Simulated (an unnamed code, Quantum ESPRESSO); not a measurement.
# honeycomb AlP, 1 layer: response to a perpendicular field, part 3 of 6

Aim: how honeycomb AlP, 1 layer screens a field along its normal, and what the field does to its bands.

Quantum ESPRESSO 7.5; plane-wave DFT, PBE, SG15 norm-conserving pseudopotentials; geometry and cross-check by the unnamed code with PAW datasets.

So far. Step 3 (Self-consistent run: no field): The run needed 11 iterations to bring the estimated error under 1e-09 Ry. Step 4 (Electrostatic potential): The vacuum is flat to 0.1 meV/Å, so its level is well defined. Inside the slab the curve depends on the local part of the pseudopotentials; only the vacuum level has a meaning of its own.

### Step 5. Bands along a path: no field

A bands run reads the converged density and follows the path given under K_POINTS.

File f0.bands.in:

```
&control
  prefix = 'f0.bands'
  outdir = './out'
  pseudo_dir = './pseudo'
  calculation = 'bands'
  tefield = .true.
  dipfield = .true.
/
&system
  ibrav = 0
  nat = 2
  ntyp = 2
  ecutwfc = 60
  ecutrho = 240
  occupations = 'smearing'
  smearing = 'fd'
  degauss = 0.004
  edir = 3
  emaxpos = 0.97
  eopreg = 0.04
  eamp = 0.0
  nbnd = 14
/
&electrons
  conv_thr = 1e-07
  mixing_beta = 0.4
  electron_maxstep = 120
  mixing_mode = 'local-TF'
/
ATOMIC_SPECIES
  P   30.9738  P_ONCV_PBE-1.2.upf
  Al  26.9815  Al_ONCV_PBE-1.2.upf
CELL_PARAMETERS angstrom
  3.94040892191004 0.00000000000000 0.00000000000000
  -1.97020446095502 3.41249422767295 0.00000000000000
  0.00000000000000 0.00000000000000 17.30000000000000
ATOMIC_POSITIONS crystal
  P   0.666666666667 0.333333333333 0.499544356160
  Al  0.333333333333 0.666666666667 0.500455643840
K_POINTS crystal_b
4
  0.0000000000 0.0000000000 0.0000000000 14
  0.5000000000 0.0000000000 0.0000000000 14
  0.3333333333 0.3333333333 0.0000000000 14
  0.0000000000 0.0000000000 0.0000000000 1
```

Command:

```sh
cp -r out/f0.save out/f0.bands.save
cp out/f0.xml out/f0.bands.xml
OMP_NUM_THREADS=1 mpirun -n 4 pw.x -nk 4 -in f0.bands.in > f0.bands.out
```

Log:

```text
[banner, memory and clock lines left out]
Program PWSCF v.7.5 starts

          URL

     Presently no symmetry can be used with electric field

     Atomic positions and unit cell read from directory:
     ./out/f0.bands.save/

     G-vector sticks info

     bravais-lattice index     =            0
     lattice parameter (alat)  =       7.4463  a.u.
     unit-cell volume          =    1569.8419 (a.u.)^3
     number of atoms/cell      =            2
     number of atomic types    =            2
     number of electrons       =        16.00
     number of Kohn-Sham states=           14
     kinetic-energy cutoff     =      60.0000  Ry
     charge density cutoff     =     240.0000  Ry
     Exchange-correlation= PBE
                           (   1   4   3   4   0   0   0)

     celldm(1)=   7.446294  celldm(2)=   0.000000  celldm(3)=   0.000000
     celldm(4)=   0.000000  celldm(5)=   0.000000  celldm(6)=   0.000000

     crystal axes: (cart. coord. in units of alat)
               a(1) = (   1.000000   0.000000   0.000000 )
               a(2) = (  -0.500000   0.866025   0.000000 )
               a(3) = (   0.000000   0.000000   4.390407 )

     reciprocal axes: (cart. coord. in units 2 pi/alat)
               b(1) = (  1.000000  0.577350 -0.000000 )
               b(2) = (  0.000000  1.154701  0.000000 )
               b(3) = (  0.000000 -0.000000  0.227769 )

     PseudoPot. # 1 for P  read from file:
     ./pseudo/P_ONCV_PBE-1.2.upf
     Pseudo is Norm-conserving, Zval =  5.0
     Generated using ONCVPSP code by D. R. Hamann
     Using radial grid of  602 points,  4 beta functions with:
                l(1) =   0
                l(2) =   0
                l(3) =   1
                l(4) =   1

     PseudoPot. # 2 for Al read from file:
     ./pseudo/Al_ONCV_PBE-1.2.upf
     Pseudo is Norm-conserving, Zval = 11.0
     Generated using ONCVPSP code by D. R. Hamann
     Using radial grid of  602 points,  4 beta functions with:
                l(1) =   0
                l(2) =   0
                l(3) =   1
                l(4) =   1

     atomic species   valence    mass     pseudopotential
     P                 5.00    30.97380     P ( 1.00)
     Al               11.00    26.98150     Al( 1.00)

     No symmetry found

   Cartesian axes

     site n.     atom                  positions (alat units)
         1        P      tau(   1) = (   0.5000000   0.2886751   2.1932032  )
         2        Al     tau(   2) = (  -0.0000000   0.5773503   2.1972041  )

     number of k points=    43  Fermi-Dirac smearing, width (Ry)=  0.0040
                       cart. coord. in units 2pi/alat
        k(    1) = (   0.0000000   0.0000000   0.0000000), wk =   0.0465116
        k(    2) = (   0.0357143   0.0206197   0.0000000), wk =   0.0465116
        k(    3) = (   0.0714286   0.0412393   0.0000000), wk =   0.0465116
        k(    4) = (   0.1071429   0.0618590   0.0000000), wk =   0.0465116
        k(    5) = (   0.1428571   0.0824786   0.0000000), wk =   0.0465116
        k(    6) = (   0.1785714   0.1030983   0.0000000), wk =   0.0465116
        k(    7) = (   0.2142857   0.1237179   0.0000000), wk =   0.0465116
        k(    8) = (   0.2500000   0.1443376   0.0000000), wk =   0.0465116
        k(    9) = (   0.2857143   0.1649572   0.0000000), wk =   0.0465116
        k(   10) = (   0.3214286   0.1855769   0.0000000), wk =   0.0465116
        k(   11) = (   0.3571429   0.2061965   0.0000000), wk =   0.0465116
        k(   12) = (   0.3928571   0.2268162   0.0000000), wk =   0.0465116
        k(   13) = (   0.4285714   0.2474358   0.0000000), wk =   0.0465116
        k(   14) = (   0.4642857   0.2680555   0.0000000), wk =   0.0465116
        k(   15) = (   0.5000000   0.2886751   0.0000000), wk =   0.0465116
        k(   16) = (   0.4880952   0.3092948   0.0000000), wk =   0.0465116
        k(   17) = (   0.4761905   0.3299144   0.0000000), wk =   0.0465116
        k(   18) = (   0.4642857   0.3505341   0.0000000), wk =   0.0465116
        k(   19) = (   0.4523810   0.3711537   0.0000000), wk =   0.0465116
        k(   20) = (   0.4404762   0.3917734   0.0000000), wk =   0.0465116
        k(   21) = (   0.4285714   0.4123930   0.0000000), wk =   0.0465116
        k(   22) = (   0.4166667   0.4330127   0.0000000), wk =   0.0465116
        k(   23) = (   0.4047619   0.4536324   0.0000000), wk =   0.0465116
        k(   24) = (   0.3928571   0.4742520   0.0000000), wk =   0.0465116
        k(   25) = (   0.3809524   0.4948717   0.0000000), wk =   0.0465116
        k(   26) = (   0.3690476   0.5154913   0.0000000), wk =   0.0465116
        k(   27) = (   0.3571429   0.5361110   0.0000000), wk =   0.0465116
        k(   28) = (   0.3452381   0.5567306   0.0000000), wk =   0.0465116
        k(   29) = (   0.3333333   0.5773503   0.0000000), wk =   0.0465116
        k(   30) = (   0.3095238   0.5361110   0.0000000), wk =   0.0465116
        k(   31) = (   0.2857143   0.4948717   0.0000000), wk =   0.0465116
        k(   32) = (   0.2619048   0.4536324   0.0000000), wk =   0.0465116
        k(   33) = (   0.2380952   0.4123930   0.0000000), wk =   0.0465116
        k(   34) = (   0.2142857   0.3711537   0.0000000), wk =   0.0465116
        k(   35) = (   0.1904762   0.3299144   0.0000000), wk =   0.0465116
        k(   36) = (   0.1666667   0.2886751   0.0000000), wk =   0.0465116
        k(   37) = (   0.1428571   0.2474358   0.0000000), wk =   0.0465116
        k(   38) = (   0.1190476   0.2061965   0.0000000), wk =   0.0465116
        k(   39) = (   0.0952381   0.1649572   0.0000000), wk =   0.0465116
        k(   40) = (   0.0714286   0.1237179   0.0000000), wk =   0.0465116
        k(   41) = (   0.0476190   0.0824786   0.0000000), wk =   0.0465116
        k(   42) = (   0.0238095   0.0412393   0.0000000), wk =   0.0465116
        k(   43) = (   0.0000000   0.0000000   0.0000000), wk =   0.0465116

     Dense  grid:    98753 G-vectors     FFT dimensions: (  40,  40, 162)

     The potential is recalculated from file :
     ./out/f0.bands.save/charge-density

     Adding external electric field

     Computed dipole along edir(3) :
        Dipole                0.0058 Ry au,          0.0148 Debye
        Dipole field          0.0000 Ry au,

        Potential amp.       -0.0029 Ry
        Total length         31.3846 bohr

     Starting wfcs are random

     Band Structure Calculation
     Davidson diagonalization with overlap

     ethr =  6.25E-10,  avg # of iterations = 56.1

     End of band structure calculation

          k = 0.0000 0.0000 0.0000 ( 12255 PWs)   bands (ev):

  -106.1933 -67.8230 -67.6248 -67.6248 -13.8923  -5.1895  -4.2504  -4.2504
[...]
k = 0.0714 0.0412 0.0000 ( 12294 PWs)   bands (ev):

  -106.1936 -67.8230 -67.6248 -67.6248 -13.8468  -5.1393  -4.6095  -4.3178
    -0.7197   1.1292   1.2788   1.4362   1.8329   2.3909

          k = 0.1071 0.0619 0.0000 ( 12304 PWs)   bands (ev):

  -106.1936 -67.8230 -67.6248 -67.6248 -13.7905  -5.0774  -4.9754  -4.3951
    -0.4736   1.0653   1.4350   1.6544   1.8706   2.4769

          k = 0.1429 0.0825 0.0000 ( 12322 PWs)   bands (ev):

  -106.1938 -67.8230 -67.6248 -67.6248 -13.7130  -5.3977  -4.9901  -4.4921
    -0.2845   1.0392   1.6837   1.8890   1.9484   2.5992

          k = 0.1786 0.1031 0.0000 ( 12300 PWs)   bands (ev):

  -106.1936 -67.8230 -67.6248 -67.6248 -13.6158  -5.8426  -4.8806  -4.6008
    -0.2186   1.1031   1.8152   2.0246   2.3102   2.7430

          k = 0.2143 0.1237 0.0000 ( 12320 PWs)   bands (ev):

  -106.1938 -67.8230 -67.6249 -67.6248 -13.5007  -6.2910  -4.7495  -4.7139
    -0.2678   1.2540   1.5877   2.4272   2.7319   2.7367

          k = 0.2500 0.1443 0.0000 ( 12310 PWs)   bands (ev):

  -106.1937 -67.8230 -67.6249 -67.6248 -13.3707  -6.7289  -4.8252  -4.5989
    -0.3792   1.2352   1.4737   2.8299   2.8609   3.2071

          k = 0.2857 0.1650 0.0000 ( 12332 PWs)   bands (ev):

  -106.1939 -67.8230 -67.6249 -67.6248 -13.2298  -7.1456  -4.9296  -4.4321
    -0.5109   0.8550   1.7172   3.0378   3.2042   3.6583

          k = 0.3214 0.1856 0.0000 ( 12342 PWs)   bands (ev):

  -106.1939 -67.8230 -67.6249 -67.6248 -13.0835  -7.5309  -5.0234  -4.2541
    -0.6401   0.4708   1.9933   3.2750   3.5292   4.0968

          k = 0.3571 0.2062 0.0000 ( 12342 PWs)   bands (ev):

  -106.1940 -67.8230 -67.6250 -67.6248 -12.9392  -7.8741  -5.1035  -4.0721
    -0.7550   0.1085   2.2962   3.5466   3.8566   4.4737

          k = 0.3929 0.2268 0.0000 ( 12330 PWs)   bands (ev):

  -106.1939 -67.8230 -67.6250 -67.6248 -12.8066  -8.1632  -5.1678  -3.8976
    -0.8490  -0.2119   2.6229   3.8431   4.1953   4.6527

          k = 0.4286 0.2474 0.0000 ( 12336 PWs)   bands (ev):

  -106.1939 -67.8230 -67.6250 -67.6248 -12.6979  -8.3848  -5.2147  -3.7471
    -0.9182  -0.4693   2.9680   4.1492   4.4227   4.6779

          k = 0.4643 0.2681 0.0000 ( 12364 PWs)   bands (ev):

  -106.1941 -67.8230 -67.6250 -67.6248 -12.6256  -8.5252  -5.2433  -3.6422
    -0.9606  -0.6392   3.3136   4.1920   4.4305   4.9397

          k = 0.5000 0.2887 0.0000 ( 12394 PWs)   bands (ev):

  -106.1943 -67.8230 -67.6250 -67.6248 -12.6002  -8.5734  -5.2528  -3.6041
    -0.9748  -0.6991   3.5330   3.9879   4.5659   4.9257

          k = 0.4881 0.3093 0.0000 ( 12378 PWs)   bands (ev):

  -106.1942 -67.8230 -67.6250 -67.6248 -12.5980  -8.5708  -5.2780  -3.6013
    -0.9377  -0.6977   3.5353   3.9911   4.4515   4.9729

          k = 0.4762 0.3299 0.0000 ( 12360 PWs)   bands (ev):

  -106.1941 -67.8230 -67.6250 -67.6248 -12.5916  -8.5632  -5.3504  -3.5928
    -0.8296  -0.6932   3.5421   4.0004   4.2202   5.0333

          k = 0.4643 0.3505 0.0000 ( 12362 PWs)   bands (ev):

  -106.1941 -67.8230 -67.6250 -67.6248 -12.5811  -8.5507  -5.4623  -3.5787
    -0.6898  -0.6542   3.5521   3.9486   4.0239   5.0810

          k = 0.4524 0.3712 0.0000 ( 12348 PWs)   bands (ev):

  -106.1940 -67.8230 -67.6250 -67.6248 -12.5668  -8.5337  -5.6036  -3.5596
    -0.6792  -0.4304   3.5630   3.6826   4.0432   5.1281

          k = 0.4405 0.3918 0.0000 ( 12320 PWs)   bands (ev):

  -106.1939 -67.8230 -67.6250 -67.6249 -12.5491  -8.5130  -5.7637  -3.5357
    -0.6696  -0.1609   3.4180   3.5735   4.0729   5.1811

          k = 0.4286 0.4124 0.0000 ( 12306 PWs)   bands (ev):

  -106.1938 -67.8230 -67.6250 -67.6249 -12.5286  -8.4895  -5.9328  -3.5077
    -0.6601   0.1432   3.1683   3.5759   4.1098   5.2423

          k = 0.4167 0.4330 0.0000 ( 12320 PWs)   bands (ev):

  -106.1939 -67.8230 -67.6250 -67.6249 -12.5061  -8.4641  -6.1025  -3.4765
    -0.6518   0.4735   2.9372   3.5659   4.1548   5.3127

          k = 0.4048 0.4536 0.0000 ( 12331 PWs)   bands (ev):

  -106.1939 -67.8230 -67.6250 -67.6249 -12.4823  -8.4386  -6.2653  -3.4432
    -0.6458   0.8227   2.7293   3.5365   4.2088   5.3770

          k = 0.3929 0.4743 0.0000 ( 12321 PWs)   bands (ev):

  -106.1939 -67.8230 -67.6250 -67.6249 -12.4584  -8.4145  -6.4147  -3.4090
    -0.6432   1.1833   2.5485   3.4827   4.2726   5.3500

          k = 0.3810 0.4949 0.0000 ( 12323 PWs)   bands (ev):

  -106.1939 -67.8230 -67.6250 -67.6249 -12.4355  -8.3939  -6.5447  -3.3758
    -0.6446   1.5464   2.3978   3.4032   4.3462   5.3175

          k = 0.3690 0.5155 0.0000 ( 12309 PWs)   bands (ev):

  -106.1939 -67.8230 -67.6250 -67.6249 -12.4150  -8.3783  -6.6500  -3.3455
    -0.6498   1.8992   2.2798   3.3025   4.4274   5.1399

          k = 0.3571 0.5361 0.0000 ( 12315 PWs)   bands (ev):

  -106.1939 -67.8230 -67.6250 -67.6249 -12.3984  -8.3688  -6.7268  -3.3205
    -0.6575   2.1916   2.2236   3.1922   4.5107   4.9592

          k = 0.3452 0.5567 0.0000 ( 12327 PWs)   bands (ev):

  -106.1940 -67.8230 -67.6250 -67.6249 -12.3873  -8.3648  -6.7727  -3.3036
    -0.6650   2.1456   2.4622   3.0989   4.5830   4.8290

          k = 0.3333 0.5774 0.0000 ( 12357 PWs)   bands (ev):

  -106.1941 -67.8230 -67.6250 -67.6249 -12.3833  -8.3643  -6.7877  -3.2973
    -0.6685   2.1296   2.5521   3.0660   4.6165   4.7793

          k = 0.3095 0.5361 0.0000 ( 12315 PWs)   bands (ev):

  -106.1939 -67.8230 -67.6250 -67.6249 -12.4020  -8.3572  -6.7338  -3.3266
    -0.6454   2.1887   2.3572   3.0176   4.4328   4.9779

          k = 0.2857 0.4949 0.0000 ( 12323 PWs)   bands (ev):

  -106.1939 -67.8230 -67.6250 -67.6249 -12.4624  -8.3111  -6.5917  -3.4200
    -0.5561   2.0437   2.3523   2.7633   4.0348   5.1322

          k = 0.2619 0.4536 0.0000 ( 12327 PWs)   bands (ev):

  -106.1939 -67.8230 -67.6250 -67.6249 -12.5653  -8.1988  -6.3892  -3.5727
    -0.3860   1.7296   2.4228   2.5949   3.6054   4.6605

          k = 0.2381 0.4124 0.0000 ( 12335 PWs)   bands (ev):

  -106.1940 -67.8230 -67.6250 -67.6249 -12.7039  -8.0097  -6.1472  -3.7672
    -0.1384   1.4365   2.0743   2.8888   3.1940   4.2429

          k = 0.2143 0.3712 0.0000 ( 12329 PWs)   bands (ev):

  -106.1939 -67.8230 -67.6250 -67.6249 -12.8666  -7.7456  -5.8813  -3.9831
     0.1741   1.1720   1.7459   2.8134   3.1787   3.9266

          k = 0.1905 0.3299 0.0000 ( 12313 PWs)   bands (ev):

  -106.1938 -67.8230 -67.6249 -67.6248 -13.0406  -7.4144  -5.6046  -4.2032
     0.5355   0.9349   1.4566   2.4696   3.2386   3.6916

          k = 0.1667 0.2887 0.0000 ( 12317 PWs)   bands (ev):

  -106.1938 -67.8230 -67.6249 -67.6248 -13.2146  -7.0262  -5.3291  -4.4148
     0.7070   0.9338   1.2264   2.1642   3.0423   3.3637

          k = 0.1429 0.2474 0.0000 ( 12297 PWs)   bands (ev):

  -106.1937 -67.8230 -67.6249 -67.6248 -13.3793  -6.5918  -5.0666  -4.6093
     0.4816   1.0745   1.3300   1.8989   2.8432   3.0744

          k = 0.1190 0.2062 0.0000 ( 12307 PWs)   bands (ev):

  -106.1937 -67.8230 -67.6249 -67.6248 -13.5278  -6.1234  -4.8284  -4.7807
     0.2374   1.0076   1.6465   1.7018   2.7350   2.8111

          k = 0.0952 0.1650 0.0000 ( 12305 PWs)   bands (ev):

  -106.1937 -67.8230 -67.6248 -67.6248 -13.6550  -5.6359  -4.9250  -4.6244
    -0.0306   1.0132   1.4843   1.8667   2.4218   2.7246

          k = 0.0714 0.1237 0.0000 ( 12309 PWs)   bands (ev):

  -106.1937 -67.8230 -67.6248 -67.6248 -13.7571  -5.1526  -5.0390  -4.4616
    -0.3271   1.0696   1.3400   1.8839   1.9169   2.5318

          k = 0.0476 0.0825 0.0000 ( 12305 PWs)   bands (ev):

  -106.1936 -67.8230 -67.6248 -67.6248 -13.8317  -5.1226  -4.7104  -4.3442
    -0.6384   1.1440   1.2384   1.5356   1.8444   2.4139

          k = 0.0238 0.0412 0.0000 ( 12275 PWs)   bands (ev):

  -106.1934 -67.8230 -67.6248 -67.6248 -13.8771  -5.1727  -4.3787  -4.2738
    -0.9013   1.1472   1.2327   1.3204   1.8074   2.3454

          k = 0.0000 0.0000 0.0000 ( 12255 PWs)   bands (ev):

  -106.1933 -67.8230 -67.6248 -67.6248 -13.8923  -5.1895  -4.2504  -4.2504
    -1.0093   1.1221   1.2560   1.2560   1.7936   2.3228

     XML data file, pseudopotentials, collected wavefunctions

```

Band numbers count within the set of bands kept for display. The electronic bands at the labelled points (eV, zero at the highest filled level of the SCF mesh; v1 is the highest filled band, c1 the lowest empty one):

```
  point     v3     v2     v1    c1    c2    c3    c4
      Γ  -1.89  -0.95  -0.95  2.29  4.42  4.55  4.55
halfway  -3.43  -1.53  -1.30  2.92  4.53  4.77  6.13
      M  -5.28  -1.96  -0.31  2.32  2.60  6.83  7.29
halfway  -5.17  -2.81  -0.18  2.65  3.77  6.23  6.86
      K  -5.07  -3.49   0.00  2.63  5.43  5.85  6.36
halfway  -3.73  -2.03  -1.12  4.00  4.23  4.52  5.46
      Γ  -1.89  -0.95  -0.95  2.29  4.42  4.55  4.55
```

The electronic bands as a text plot (rows in eV, shown from -5.3 to 5.6 only):

```
    5.4 |+   ++++    +++              ++++++++ ++   ++++   ++   +
    4.9 |++++++++++++                         ++++++    +++  ++++
    4.5 |+++++++++++                 +           ++ +++++++++++++
    4.0 |           +               +              +++
    3.6 |            +++          ++             ++   +++
    3.1 |     ++++++    ++       +            +++        ++++
    2.7 |  +++      ++++++++++++++++++++++++++               +
    2.2 |++               +++++                               +++
    1.8 |
    1.3 |
    0.9 |
    0.4 |
   -0.1 |                       ***************
   -0.5 |               ********               ****
   -1.0 |*****      ****                           ***     ******
   -1.4 |  ** *******                                 *****  *
   -1.9 |*******     ***********                    ****   ******
   -2.3 |     ***               **                 *     **
   -2.8 |        **               ***          ****     *
   -3.2 |          *                 ***  *****       **
   -3.7 |           *                   **          **
   -4.1 |            **                            *
   -4.6 |              *                       ****
   -5.0 |               ***********************
         Γ                   M           K                      Γ
```

Along this path the valence top lies at K and the conduction bottom at Γ.

### Step 6. Ground state: field 0.1 V/Å

eamp is the field in Hartree atomic units (1 a.u. = 51.42 V/Å). With dipfield on, it is the field in the vacuum beside an isolated sheet. The run starts from the density of the one before.

File f1.in:

```
&control
  prefix = 'f1'
  outdir = './out'
  pseudo_dir = './pseudo'
  calculation = 'scf'
  tprnfor = .true.
  tefield = .true.
  dipfield = .true.
/
&system
  ibrav = 0
  nat = 2
  ntyp = 2
  ecutwfc = 60
  ecutrho = 240
  occupations = 'smearing'
  smearing = 'fd'
  degauss = 0.004
  edir = 3
  emaxpos = 0.97
  eopreg = 0.04
  eamp = 0.00194469
/
&electrons
  conv_thr = 1e-09
  mixing_beta = 0.4
  electron_maxstep = 120
  mixing_mode = 'plain'
  startingpot = 'file'
/
ATOMIC_SPECIES
  P   30.9738  P_ONCV_PBE-1.2.upf
  Al  26.9815  Al_ONCV_PBE-1.2.upf
CELL_PARAMETERS angstrom
  3.94040892191004 0.00000000000000 0.00000000000000
  -1.97020446095502 3.41249422767295 0.00000000000000
  0.00000000000000 0.00000000000000 17.30000000000000
ATOMIC_POSITIONS crystal
  P   0.666666666667 0.333333333333 0.499544356160
  Al  0.333333333333 0.666666666667 0.500455643840
K_POINTS automatic
  12 12 1 0 0 0
```

Command:

```sh
cp -r out/f0.save out/f1.save
OMP_NUM_THREADS=1 mpirun -n 4 pw.x -nk 4 -in f1.in > f1.out
```

Log:

```text
[banner, memory and clock lines left out]
Program PWSCF v.7.5 starts
[...]
number of electrons       =        16.00
     number of Kohn-Sham states=           12
     kinetic-energy cutoff     =      60.0000  Ry
     charge density cutoff     =     240.0000  Ry
[...]
number of k points=    74  Fermi-Dirac smearing, width (Ry)=  0.0040
[...]
Dense  grid:    98753 G-vectors     FFT dimensions: (  40,  40, 162)
     The initial density is read from file :
[...]
Starting wfcs are random
[...]
estimated scf accuracy    <       0.00099583 Ry
[...]
estimated scf accuracy    <       0.00039141 Ry
[...]
estimated scf accuracy    <       0.00000308 Ry
[...]
estimated scf accuracy    <       0.00000238 Ry
[...]
estimated scf accuracy    <       0.00000026 Ry
[...]
estimated scf accuracy    <          1.5E-09 Ry
[...]
Computed dipole along edir(3) :
        Dipole                0.0486 Ry au,          0.1235 Debye
        Dipole field          0.0004 Ry au,
        E field amplitude [Ha a.u.]:  1.9447E-03
        Potential amp.        0.0977 Ry
        Total length         31.3846 bohr
[...]
the Fermi energy is    -2.0990 ev
!    total energy              =    -151.61913031 Ry
     estimated scf accuracy    <          3.8E-10 Ry
     smearing contrib. (-TS)   =      -0.00000000 Ry
     internal energy E=F+TS    =    -151.61913031 Ry
[...]
one-electron contribution =    -394.35796186 Ry
     hartree contribution      =     184.55497471 Ry
     xc contribution           =     -18.93508830 Ry
     ewald contribution        =      77.11911516 Ry
     electric field correction =      -0.00017002 Ry
     convergence has been achieved in   7 iterations
[...]
Total force =     0.000955     Total SCF correction =     0.000035
[...]
```

Numbers from this step:

- free energy: -2062.8834 eV
- Fermi energy: -2.099 eV
- dipole along the normal: 0.02571 e·Å
- valence top, on the run's zero: -3.284 eV
- conduction bottom, on the run's zero: -0.9958 eV

The dipole goes from 0.0031 to 0.0257 e Å, 0.2263 e Å per V/Å.

[end of part 3 of 6]

[Logs are printed without paths, hosts, clocks, repeated set-up lines and the standing remarks that a program may print on its own settings, such as how far it seeks lower states.]

[Hosts, paths, dates, database ids (printed as entryN), source tags and the programs' standing remarks are cut or masked in the printed files.]

[Maps of the electrostatic potential energy from the unnamed code leave out the sawtooth potential of an applied field or a dipole correction, so their vacuum need not be flat; planar profiles and work functions include it.]
